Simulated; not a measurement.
# Li2O (111) on Hf(0001): work function and capacitance

How does Li2O (111) on Hf(0001) act as a gate dielectric or work-function layer?

Method: plane-wave DFT, PBEsol, built-in PAW.

## 1. The starting structure

The cell holds 4 atoms: 4 Hf. Its edges and angles: a = 3.267 Å, b = 3.267 Å, c = 25.469 Å, α = 90.0°, β = 90.0°, γ = 120.0°. Vacuum lies along c.

## 2. The bare metal

The metal alone, strained to the film's lattice, gives the work function from which the change is counted. The dipole correction removes the false field that a one-sided slab makes across the periodic vacuum, so each face gets a flat vacuum level of its own.

File input.yaml:

```yaml
crystal:
  lattice:
    - [3.26683333, 0.0, 0.0]
    - [-1.63341666, 2.82916065, 0.0]
    - [0.0, 0.0, 25.4690629016]
  atoms:
    - { symbol: Hf, position: [0.33333333, 0.66666667, 0.3533698917] }
    - { symbol: Hf, position: [0.0, 0.0, 0.4511232972] }
    - { symbol: Hf, position: [0.33333333, 0.66666667, 0.5488767028] }
    - { symbol: Hf, position: [0.0, 0.0, 0.6466301083] }
kpoints:
  mp_grid: { grid: [12, 12, 1] }
hamiltonian:
  xc: pbesol
scf:
  occupations: { method: fermi_dirac, width: 0.1 }
  convergence: { dr2_threshold: 1.0e-09 }
efield:
  axis: 3
  dipole_correction: true
  ramp_position: 0.97
  ramp_width: 0.06
relax:
  f_tol: 0.005
  max_steps: 90
  constraints: [{ sites: [0, 1] }]
output:
  write_potential: true
  write_density: true
  volumetric_format: npy
```

The run is started by

```bash
$ dft run input.yaml --threads 4 --pin off --max-ram 12288MiB --backend cpu --events-out ev --progress --plain --runs-dir out
```

Numbers of over 12 decimals in the logs are rounded to 6 here.

Output:

```text
Engine: dft, aarch64-unknown-linux-gnu
Pseudopotentials: kind: paw
Pseudopotential: Hf, paw, valence charge 26, recommended cutoff 420 eV (normal), Hf.paw
Functional definition: PBEsol
  exchange = pbesol_x
  correlation = pbesol_c
Crystal: 4 atoms, lattice volume = 235.395 Å³
Basis set: ecut = 420 eV, 4681 PW (Γ), exchange–correlation on 48×48×360 points (8 copies of the dense FFT grid, shifted against one another)
Bands: 63, of which v1, the nominal top of the filled ones, is band 52 counted from 1 (51 counted from 0)
Symmetry: 6 space group operations
k-points: 19 of 144 (time reversal used)
Non-local potential: Hf, projectors of the file, l = 0: 3, l = 1: 2, l = 2: 2, l = 3: 3
PAW form: soft (Blöchl's): semilocal exchange-correlation on the pseudo side does not see the compensation charge
PAW frozen core: Hf, regenerated for the run's functional, and the local potential with it (the file was generated under x = pbe(κ = 0.804, μ = 0.219515), c = pbe(β = 0.066725))
PAW one-centre angular grid: Hf, 590 points (default); XC on 64 Gauss nodes
Initial density: superposition of atomic densities (neutral atoms: chi_scale 0, normalization atom), corrected by the library's trained network
Initial wavefunctions: pseudopotential atomic-orbital guess
Functional: x = pbesol(κ = 0.804, μ = 0.123457), c = pbesol(β = 0.046)
SCF iter   1: F=—  HF=-62389.807159 eV  |F-HF|=—  |Δ(HF+E_count)|=         —  Δρ=6.98e-3  dr2=2.61e0  ethr=1.77e-3  p=0.000 e·Å  D=1.33e-13 V/Å  ΔV_dip=-0.00 eV  dr2_dipole=5.43e-7  V_vac-E_F(+/−)=4.57/4.57 eV  ⟨swp⟩=5.7  Hψ=3943  notcnv=0
efield: sawtooth ramp at fractional position 0.9700 (set: `efield.ramp_position`, or a place that a band, a saddle search or an elastic batch's reference lends), width 0.0600; the density the first Hamiltonian is built on has a dipole p = 0.000 e·Å; the dipole correction subtracts the counter field D = 1.33e-13 V/Å, which shifts the + side's vacuum level by -0.00 eV against the − side's; the planar-averaged density in the ramp window peaks in size at 2.7e-5 e/Å³
preconditioner: auto → LDOS  [metal: Δε(μ)=0.057 eV  Ē_g=17.037 eV  σ=0.100 eV  W_gap=0.14  n_scr=60 (ndim 8)  ℏωp=23.7 eV  f_vac=0.555  D(μ)=6.14/eV (n_scr^D=16)  β→1.0]
SCF iter   2: F=—  HF=-62389.738057 eV  |F-HF|=—  |Δ(HF+E_count)|=   6.91e-2  Δρ=2.54e-3  dr2=9.65e-2  ethr=1.77e-3  p=-0.000 e·Å  D=-1.40e-6 V/Å  ΔV_dip=0.00 eV  dr2_dipole=2.87e-7  V_vac-E_F(+/−)=4.38/4.38 eV  ⟨swp⟩=2.2  Hψ=1533  notcnv=0  defer=5
SCF iter   3: F=—  HF=-62389.732824 eV  |F-HF|=—  |Δ(HF+E_count)|=   5.23e-3  Δρ=1.41e-3  dr2=1.68e-2  ethr=9.28e-5  p=-0.000 e·Å  D=-5.42e-7 V/Å  ΔV_dip=0.00 eV  dr2_dipole=1.87e-7  V_vac-E_F(+/−)=4.41/4.41 eV  ⟨swp⟩=2.0  Hψ=2308  notcnv=0  defer=5
SCF iter   4: F=—  HF=-62389.730872 eV  |F-HF|=—  |Δ(HF+E_count)|=   1.95e-3  Δρ=3.26e-4  dr2=1.23e-3  ethr=1.61e-5  p=-0.000 e·Å  D=-1.19e-6 V/Å  ΔV_dip=0.00 eV  dr2_dipole=5.89e-10  V_vac-E_F(+/−)=4.40/4.40 eV  ⟨swp⟩=2.0  Hψ=2171  notcnv=0  defer=5
SCF iter   5: F=—  HF=-62389.730899 eV  |F-HF|=—  |Δ(HF+E_count)|=   2.70e-5  Δρ=1.61e-4  dr2=1.49e-4  ethr=1.18e-6  p=-0.000 e·Å  D=-8.36e-7 V/Å  ΔV_dip=0.00 eV  dr2_dipole=5.43e-10  V_vac-E_F(+/−)=4.39/4.39 eV  ⟨swp⟩=2.0  Hψ=1605  notcnv=0  defer=5
SCF iter   6: F=—  HF=-62389.730893 eV  |F-HF|=—  |Δ(HF+E_count)|=   5.74e-6  Δρ=6.15e-5  dr2=1.45e-5  ethr=1.44e-7  p=-0.000 e·Å  D=-5.65e-7 V/Å  ΔV_dip=0.00 eV  dr2_dipole=1.20e-10  V_vac-E_F(+/−)=4.38/4.38 eV  ⟨swp⟩=2.3  Hψ=1945  notcnv=0  defer=5
SCF iter   7: F=—  HF=-62389.730894 eV  |F-HF|=—  |Δ(HF+E_count)|=   7.31e-7  Δρ=2.13e-5  dr2=1.58e-6  ethr=1.39e-8  p=-0.000 e·Å  D=-2.11e-7 V/Å  ΔV_dip=0.00 eV  dr2_dipole=3.09e-11  V_vac-E_F(+/−)=4.38/4.38 eV  ⟨swp⟩=2.1  Hψ=1933  notcnv=0  defer=5
SCF iter   8: F=—  HF=-62389.730769 eV  |F-HF|=—  |Δ(HF+E_count)|=   1.25e-4  Δρ=7.31e-6  dr2=1.56e-7  ethr=1.51e-9  p=-0.000 e·Å  D=-9.13e-8 V/Å  ΔV_dip=0.00 eV  dr2_dipole=3.24e-12  V_vac-E_F(+/−)=4.38/4.38 eV  ⟨swp⟩=2.1  Hψ=2009  notcnv=0  defer=5
SCF iter   9: F=—  HF=-62389.730769 eV  |F-HF|=—  |Δ(HF+E_count)|=   1.72e-7  Δρ=2.89e-6  dr2=5.27e-8  ethr=1.50e-10  p=-0.000 e·Å  D=-5.14e-8 V/Å  ΔV_dip=0.00 eV  dr2_dipole=2.96e-14  V_vac-E_F(+/−)=4.38/4.38 eV  ⟨swp⟩=2.2  Hψ=2227  notcnv=0  defer=5
SCF iter  10: F=—  HF=-62389.730769 eV  |F-HF|=—  |Δ(HF+E_count)|=   3.73e-8  Δρ=1.49e-6  dr2=1.47e-8  ethr=5.07e-11  p=-0.000 e·Å  D=-3.03e-8 V/Å  ΔV_dip=0.00 eV  dr2_dipole=4.63e-13  V_vac-E_F(+/−)=4.38/4.38 eV  ⟨swp⟩=2.2  Hψ=2277  notcnv=0  defer=5
SCF iter  11: F=—  HF=-62389.730769 eV  |F-HF|=—  |Δ(HF+E_count)|=   1.30e-8  Δρ=6.21e-7  dr2=2.52e-9  ethr=1.42e-11  p=-0.000 e·Å  D=-1.74e-8 V/Å  ΔV_dip=0.00 eV  dr2_dipole=8.92e-17  V_vac-E_F(+/−)=4.38/4.38 eV  ⟨swp⟩=2.3  Hψ=2091  notcnv=0  defer=5
SCF iter  12: F=-62389.730769 eV  HF=-62389.730769 eV  |F-HF|=3.57e-10  |Δ(HF+E_count)|=   7.20e-9  Δρ=1.79e-7  dr2=1.67e-10  ethr=1.00e-12  p=-0.000 e·Å  D=-5.50e-9 V/Å  ΔV_dip=0.00 eV  dr2_dipole=1.45e-15  V_vac-E_F(+/−)=4.38/4.38 eV  ⟨swp⟩=8.2  Hψ=7535  notcnv=0
SCF 1 converged in 12 iterations: F = -62389.730769 eV  dr2 = 1.67e-10
  greatest PAW one-centre occupation: 0.998 electrons in one spin orbital (limit 2), on the Hf atom at site 0 (counted from 0), in its partial waves of l = 3
relax step   1: F+E_penalty+E_count = -62389.73076943 eV  Δ(F+E_penalty+E_count) = +0.000e0 eV  max|allowed force component| = 9.283e-1 eV/Å  Δτ_max = 0.0000 Å  (12 SCF iters, accepted)
Initial density: handed on by an earlier stage of this run
Initial wavefunctions: those handed on with the density
iter 1 solved again at ethr=2.27e-3 eV; its pass at ethr=3.10e-3 eV (dr2=2.36e0 eV) is discarded
SCF iter   1: F=—  HF=-62389.926713 eV  |F-HF|=—  |Δ(HF+E_count)|=         —  Δρ=8.83e-3  dr2=2.44e0  ethr=2.27e-3  p=-0.000 e·Å  D=-1.11e-8 V/Å  ΔV_dip=0.00 eV  dr2_dipole=4.36e-1  V_vac-E_F(+/−)=4.42/4.42 eV  ⟨swp⟩=1.0  Hψ=3955  notcnv=0  defer=3
efield: sawtooth ramp at fractional position 0.9700 (set: `efield.ramp_position`, or a place that a band, a saddle search or an elastic batch's reference lends), width 0.0600; the density the first Hamiltonian is built on has a dipole p = -0.000 e·Å; the dipole correction subtracts the counter field D = -1.11e-8 V/Å, which shifts the + side's vacuum level by +0.00 eV against the − side's; the planar-averaged density in the ramp window peaks in size at 1.7e-7 e/Å³
preconditioner: auto → LDOS  [metal: Δε(μ)=0.037 eV  Ē_g=17.079 eV  σ=0.100 eV  W_gap=0.09  n_scr=60 (ndim 8)  ℏωp=23.7 eV  f_vac=0.565  D(μ)=5.12/eV (n_scr^D=16)  β→1.0]
[...]
SCF iter   8: F=—  HF=-62389.825005 eV  |F-HF|=—  |Δ(HF+E_count)|=   5.61e-7  Δρ=5.36e-6  dr2=4.38e-7  ethr=6.15e-10  p=0.003 e·Å  D=2.64e-3 V/Å  ΔV_dip=-0.07 eV  dr2_dipole=8.36e-8  V_vac-E_F(+/−)=4.33/4.39 eV  ⟨swp⟩=2.1  Hψ=2159  notcnv=0  defer=7
SCF iter   9: F=—  HF=-62389.825005 eV  |F-HF|=—  |Δ(HF+E_count)|=   6.53e-8  Δρ=2.74e-6  dr2=8.92e-8  ethr=4.21e-10  p=0.003 e·Å  D=2.60e-3 V/Å  ΔV_dip=-0.07 eV  dr2_dipole=8.99e-9  V_vac-E_F(+/−)=4.33/4.39 eV  ⟨swp⟩=2.0  Hψ=1664  notcnv=0  defer=7
SCF iter  10: F=—  HF=-62389.825005 eV  |F-HF|=—  |Δ(HF+E_count)|=   2.03e-8  Δρ=1.43e-6  dr2=4.19e-8  ethr=8.58e-11  p=0.003 e·Å  D=2.58e-3 V/Å  ΔV_dip=-0.07 eV  dr2_dipole=8.84e-9  V_vac-E_F(+/−)=4.33/4.39 eV  ⟨swp⟩=2.1  Hψ=1778  notcnv=0  defer=7
SCF iter  11: F=—  HF=-62389.825005 eV  |F-HF|=—  |Δ(HF+E_count)|=   4.20e-9  Δρ=4.87e-7  dr2=1.39e-9  ethr=4.03e-11  p=0.003 e·Å  D=2.57e-3 V/Å  ΔV_dip=-0.07 eV  dr2_dipole=6.37e-11  V_vac-E_F(+/−)=4.33/4.39 eV  ⟨swp⟩=2.0  Hψ=1675  notcnv=0  defer=7
SCF iter  12: F=-62389.825005 eV  HF=-62389.825005 eV  |F-HF|=7.79e-10  |Δ(HF+E_count)|=   1.16e-9  Δρ=1.97e-7  dr2=1.48e-10  ethr=1.00e-12  p=0.003 e·Å  D=2.57e-3 V/Å  ΔV_dip=-0.07 eV  dr2_dipole=2.14e-11  V_vac-E_F(+/−)=4.33/4.39 eV  ⟨swp⟩=9.1  Hψ=8158  notcnv=0
SCF 3 converged in 12 iterations: F = -62389.825005 eV  dr2 = 1.48e-10
relax step   3: F+E_penalty+E_count = -62389.82500538 eV  Δ(F+E_penalty+E_count) = -5.121e-2 eV  max|allowed force component| = 1.367e-1 eV/Å  Δτ_max = 0.0728 Å  (12 SCF iters, accepted)
[...]
relax step   4: F+E_penalty+E_count = -62389.82620484 eV  Δ(F+E_penalty+E_count) = -1.199e-3 eV  max|allowed force component| = 1.486e-2 eV/Å  Δτ_max = 0.0093 Å  (10 SCF iters, accepted)
SCF iter   1: F=—  HF=-62389.826366 eV  |F-HF|=—  |Δ(HF+E_count)|=         —  Δρ=6.30e-5  dr2=1.16e-4  ethr=2.05e-6  p=0.004 e·Å  D=3.01e-3 V/Å  ΔV_dip=-0.08 eV  dr2_dipole=1.68e-5  V_vac-E_F(+/−)=4.32/4.39 eV  ⟨swp⟩=1.4  Hψ=1551  notcnv=0  defer=8
efield: sawtooth ramp at fractional position 0.9700 (set: `efield.ramp_position`, or a place that a band, a saddle search or an elastic batch's reference lends), width 0.0600; the density the first Hamiltonian is built on has a dipole p = 0.004 e·Å; the dipole correction subtracts the counter field D = 3.01e-3 V/Å, which shifts the + side's vacuum level by -0.08 eV against the − side's; the planar-averaged density in the ramp window peaks in size at 1.3e-7 e/Å³
preconditioner: auto → LDOS  [metal: Δε(μ)=0.006 eV  Ē_g=17.016 eV  σ=0.100 eV  W_gap=0.02  n_scr=60 (ndim 8)  ℏωp=23.7 eV  f_vac=0.560  D(μ)=5.86/eV (n_scr^D=16)  β→1.0]
SCF iter   2: F=—  HF=-62389.826348 eV  |F-HF|=—  |Δ(HF+E_count)|=   1.79e-5  Δρ=3.94e-5  dr2=1.35e-5  ethr=1.12e-7  p=0.004 e·Å  D=3.07e-3 V/Å  ΔV_dip=-0.08 eV  dr2_dipole=4.67e-8  V_vac-E_F(+/−)=4.32/4.39 eV  ⟨swp⟩=2.0  Hψ=1525  notcnv=0  defer=8
SCF iter   3: F=—  HF=-62389.826346 eV  |F-HF|=—  |Δ(HF+E_count)|=   1.69e-6  Δρ=1.88e-5  dr2=2.21e-6  ethr=1.30e-8  p=0.004 e·Å  D=3.05e-3 V/Å  ΔV_dip=-0.08 eV  dr2_dipole=2.55e-8  V_vac-E_F(+/−)=4.32/4.39 eV  ⟨swp⟩=2.0  Hψ=2093  notcnv=0  defer=8
SCF iter   4: F=—  HF=-62389.826220 eV  |F-HF|=—  |Δ(HF+E_count)|=   1.26e-4  Δρ=4.14e-6  dr2=1.23e-7  ethr=2.13e-9  p=0.004 e·Å  D=3.06e-3 V/Å  ΔV_dip=-0.08 eV  dr2_dipole=9.36e-9  V_vac-E_F(+/−)=4.32/4.39 eV  ⟨swp⟩=2.0  Hψ=2091  notcnv=0  defer=8
SCF iter   5: F=—  HF=-62389.826220 eV  |F-HF|=—  |Δ(HF+E_count)|=   2.71e-8  Δρ=1.71e-6  dr2=1.52e-8  ethr=1.19e-10  p=0.004 e·Å  D=3.06e-3 V/Å  ΔV_dip=-0.08 eV  dr2_dipole=2.92e-9  V_vac-E_F(+/−)=4.32/4.39 eV  ⟨swp⟩=2.0  Hψ=1787  notcnv=0  defer=8
SCF iter   6: F=—  HF=-62389.826220 eV  |F-HF|=—  |Δ(HF+E_count)|=   1.46e-8  Δρ=4.88e-7  dr2=1.98e-9  ethr=1.46e-11  p=0.004 e·Å  D=3.07e-3 V/Å  ΔV_dip=-0.08 eV  dr2_dipole=1.08e-9  V_vac-E_F(+/−)=4.32/4.39 eV  ⟨swp⟩=2.0  Hψ=1783  notcnv=0  defer=8
SCF iter   7: F=-62389.826220 eV  HF=-62389.826220 eV  |F-HF|=9.46e-11  |Δ(HF+E_count)|=   3.54e-9  Δρ=1.93e-7  dr2=1.95e-10  ethr=1.00e-12  p=0.004 e·Å  D=3.07e-3 V/Å  ΔV_dip=-0.08 eV  dr2_dipole=9.09e-11  V_vac-E_F(+/−)=4.32/4.39 eV  ⟨swp⟩=11.5  Hψ=8843  notcnv=0
SCF 5 converged in 7 iterations: F = -62389.826220 eV  dr2 = 1.95e-10
relax step   5: F+E_penalty+E_count = -62389.82622004 eV  Δ(F+E_penalty+E_count) = -1.520e-5 eV  max|allowed force component| = 1.868e-4 eV/Å  Δτ_max = 0.0015 Å  (7 SCF iters, accepted)
NSCF: frozen V_eff on 19 k-points
the band table was solved once a step of the walk had ended and its energy, with any forces and stress, was formed, with the checks that follow a solve (5251 applications of the Hamiltonian). They found nothing against the state; the energy, forces and stress were not computed again (output.eigenvalues in the input reference)
WARN: The output density's exchange-correlation potential varies sharply where the density is thin. Do not read a vacuum level from v_tot or v_xc, or from such a field of the output density. On a cell that repeats whose density bears no net charge and no dipole along the vacuum's axis use v_es (v_loc + v_h of the components); under efield.dipole_correction with no amplitude use v_es + v_field, which holds any externa [...]
SCF converged after 7 iterations
Free energy (F): -62389.826220 eV
Harris-Foulkes:  -62389.826220 eV  (|F-HF|=9.46e-11)
Internal energy: -62389.638151 eV  (E = F + TS)
E sigma→0 (E₀):  -62389.732186 eV
Entropy (-TS):   -0.188069 eV (-47.017 meV/atom)
Fermi energy:    4.935391 eV
Dipole field:    D = 0.003080 V/Å  (p = 0.004006 e·Å, saw-weighted, corrected)
Work function:   Φ+ = 4.3162 eV   Φ− = 4.3946 eV
Levels:          The Fermi level and band energies are counted from a zero that moves with the ramp; work functions are not
--- Per-component energies (eV) ---
  E_band       = -1418.024198
  E_kinetic    = 1690.936260
  E_local      = -195549.450650  (includes V_loc(G=0)·N_el)
  E_nonlocal   = -4955.591397
  E_hartree    = 96387.732888
  E_xc         = -1186.532399
  E_vxc        = -1057.852764  (∫ρ·V_xc dr)
  E_paw        = -27227.862838  (= ΣΔE_a)
  E_vpaw       = 5678.461588  (= ΣTr[D̂ρ^β])
  E_aug_tail   = -0.000006  (compensation charges beyond the density's cutoff)
  E_efield     = 0.000006  (sawtooth field / dipole correction)
  E_vefield    = 0.006900  (∫n·V_field dr)
  E_ewald      = 68446.125619
  E_core_change = 5.004366  (= ΣΔE_core)
  E_smearing   = -0.188069  (= −TS)
  E_closure    = 0.000000  (closes the sum)
  Σ components = -62389.826220   (vs F -62389.826220, Δ=0.00e0)
--- Forces (eV/Å), atoms counted from 1 ---
  atom   1  Hf     0.00000000     0.00000000     0.94485744
  atom   2  Hf    -0.00000000    -0.00000000    -0.94500958
  atom   3  Hf     0.00000000     0.00000000     0.00018677
  atom   4  Hf     0.00000000    -0.00000000    -0.00003429
  max |Σ_I F_I| component: 3.36e-7 eV/Å
--- Band table (eV; the first three rows and the last of 19) ---
  k-point 0: bands = [... 48 lower, 4.7692, 4.9812, 5.6188, 5.8027, 5.8027, 5.8951, 5.8951, 5.9324, ... 7 higher]
  k-point 1: bands = [... 48 lower, 4.6697, 4.9130, 5.3515, 5.5691, 5.7077, 5.8813, 5.9343, 6.0396, ... 7 higher]
  k-point 2: bands = [... 48 lower, 4.3450, 4.6075, 4.8053, 5.1850, 5.3260, 5.7286, 6.0456, 6.2118, ... 7 higher]
  k-point 18: bands = [... 48 lower, 3.5680, 3.7880, 3.8550, 4.8980, 4.9373, 5.0924, 5.1436, 5.3806, ... 7 higher]
--- Relaxed structure (5 steps of the walk, 5 accepted, 0 SCFs on fresh bases) ---
  F+E_penalty+E_count = -62389.82622004 eV   max|allowed force component| = 1.868e-4 eV/Å
  atoms:
    - { symbol: Hf, position: [0.333333, 0.666667, 0.353370] }
    - { symbol: Hf, position: [-1.8503717008154225e-17, 2.7755575615628914e-17, 0.451123] }
    - { symbol: Hf, position: [0.333333, 0.666667, 0.550995] }
    - { symbol: Hf, position: [-2.2165525290274596e-17, 2.5924671474568733e-17, 0.641134] }
```

Elapsed: 35 s, on 4 threads of Arm Neoverse V1, shared host; peak memory 0.73 GiB.

Relaxation path:

| step | energy less that of the first step (eV) | largest force component (eV/Å) |
| --- | --- | --- |
| 1 | 0.0000 | 0.9283 |
| 2 | -0.0430 | 1.0167 |
| 3 | -0.0942 | 0.1367 |
| 4 | -0.0954 | 0.0149 |
| 5 | -0.0955 | 0.0002 |

The run keeps the 6 symmetry operations that it works with, so distortions that break them were not tested.

The atoms that moved most (Å):

| atom | dx | dy | dz | length |
| --- | --- | --- | --- | --- |
| Hf4 | 0.000 | 0.000 | -0.140 | 0.140 |
| Hf3 | 0.000 | 0.000 | 0.054 | 0.054 |

Numbers from this step:

```yaml
energy_at_zero_smearing: -62389.7322 eV
work_function_upper_face: 4.316 eV
work_function_lower_face: 4.395 eV
dipole_along_the_normal: 0.004006 e·Å
step_between_the_vacuum_levels: -0.07844 eV
```

Running mean over 2.49 and then 2.667 Å of the planar mean; the ramp of the sawtooth is left out. Table of electron's electrostatic potential energy less the Fermi level by z:

z (Å), electron's electrostatic potential energy less the Fermi level (eV) and a bar from the least value:
```
      3.0       4.39 ##############################
      3.5       4.39 ##############################
      4.0       4.39 ##############################
      4.5       4.37 ##############################
      5.0       4.31 ##############################
      5.5       4.15 #############################
      6.0       3.71 ############################
      6.5       2.72 ##########################
      7.0       1.12 ######################
      7.5      -0.87 #################
      8.0      -2.91 ############
      8.5      -4.74 #######
      9.0      -6.07 ####
      9.5      -6.78 ##
     10.0      -6.97 ##
     10.5      -6.95 ##
     11.0      -6.90 ##
     11.5      -6.85 ##
     12.0      -6.81 ##
     12.5      -6.80 ##
     13.0      -6.83 ##
     13.5      -6.97 ##
     14.0      -7.21 #
     14.5      -7.45 
     15.0      -7.58 
     15.5      -7.55 
     16.0      -7.12 #
     16.5      -6.00 ####
     17.0      -4.28 ########
     17.5      -2.26 #############
     18.0      -0.20 ##################
     18.5       1.68 #######################
     19.0       3.07 ###########################
     19.5       3.84 #############################
     20.0       4.15 #############################
     20.5       4.26 ##############################
     21.0       4.30 ##############################
     21.5       4.31 ##############################
     22.0       4.31 ##############################
```

The relaxation took 5 steps and lowered the energy by 0.095 eV; the largest force on the free atoms ends at 1.9e-4 eV/Å.

The work function of the upper face is 4.32 eV.

(Continued in part 2 of 5.)

[Logs are printed without paths, hosts, clocks, repeated set-up lines and the standing remarks that a program may print on its own settings, such as how far it seeks lower states.]

[Hosts, paths, dates, database ids (printed as entryN), source tags and the programs' standing remarks are cut or masked in the printed files.]

[Maps of the electrostatic potential energy from the program leave out the sawtooth potential of an applied field or a dipole correction, so their vacuum need not be flat; planar profiles and work functions include it.]
